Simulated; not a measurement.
# Calculated records

```cif
data_sr
_symmetry_space_group_name_H-M 'P 1'
_symmetry_Int_Tables_number 1
_cell_length_a 4.2992
_cell_length_b 4.2992
_cell_length_c 54.4800
_cell_angle_alpha 90.000
_cell_angle_beta 90.000
_cell_angle_gamma 90.000
_cell_volume 1006.96
loop_
_atom_site_label
_atom_site_type_symbol
_atom_site_fract_x
_atom_site_fract_y
_atom_site_fract_z
_atom_site_occupancy
Sr1 Sr 0.00000 0.00000 0.16894 1
Sr2 Sr 0.50000 0.50000 0.22274 1
Sr3 Sr 0.00000 0.00000 0.27753 1
Sr4 Sr 0.50000 0.50000 0.33260 1
Sr5 Sr 0.00000 0.00000 0.38840 1
Sr6 Sr 0.50000 0.50000 0.44420 1
Sr7 Sr 0.00000 0.00000 0.50000 1
Sr8 Sr 0.50000 0.50000 0.55580 1
Sr9 Sr 0.00000 0.00000 0.61160 1
Sr10 Sr 0.50000 0.50000 0.66740 1
Sr11 Sr 0.00000 0.00000 0.72247 1
Sr12 Sr 0.50000 0.50000 0.77726 1
Sr13 Sr 0.00000 0.00000 0.83106 1
_calc_subject 'Slab bands of Sr(100), 13 layers'
_calc_method 'plane-wave DFT, PBE, built-in PAW (and 1 further level or step)'
_calc_program 'unnamed code'
_calc_settings_of_one_run 'cutoff 420 eV, 10×10×1 k-mesh, Fermi-Dirac occupations, smearing width 0.05 eV, surface Sr(100), 13 layers, PAW set soft 2'
_calc_cost '5 runs, 82 min in all on 8 threads of Arm Neoverse N1, shared host (the runs of this entry)'
_calc_notes 'The program’s warnings: xc potential rough in thin density. The slab has an inversion centre, so with spin-orbit coupling every level stays doubly degenerate, and a Rashba splitting of one face can’t be read off as a split pair. The in-plane lattice is held at a typed value, so part of the relaxation answers the strain against the functional’s own lattice constant. Image-potential states are missing at this level, since the potential falls off too fast in the vacuum.'
_calc_work_function '2.50 eV'
_calc_level_with_weight_on_the_outer_layers_nearest_the_fermi_level_at_m '0.0656 eV'
_calc_level_with_weight_on_the_outer_layers_nearest_the_fermi_level_at_x '0.173 eV'
```

[Logs are printed without paths, hosts, clocks, repeated set-up lines and the standing remarks that a program may print on its own settings, such as how far it seeks lower states.]

[Hosts, paths, dates, database ids (printed as entryN), source tags and the programs' standing remarks are cut or masked in the printed files.]

[Maps of the electrostatic potential energy from the program leave out the sawtooth potential of an applied field or a dipole correction, so their vacuum need not be flat; planar profiles and work functions include it.]
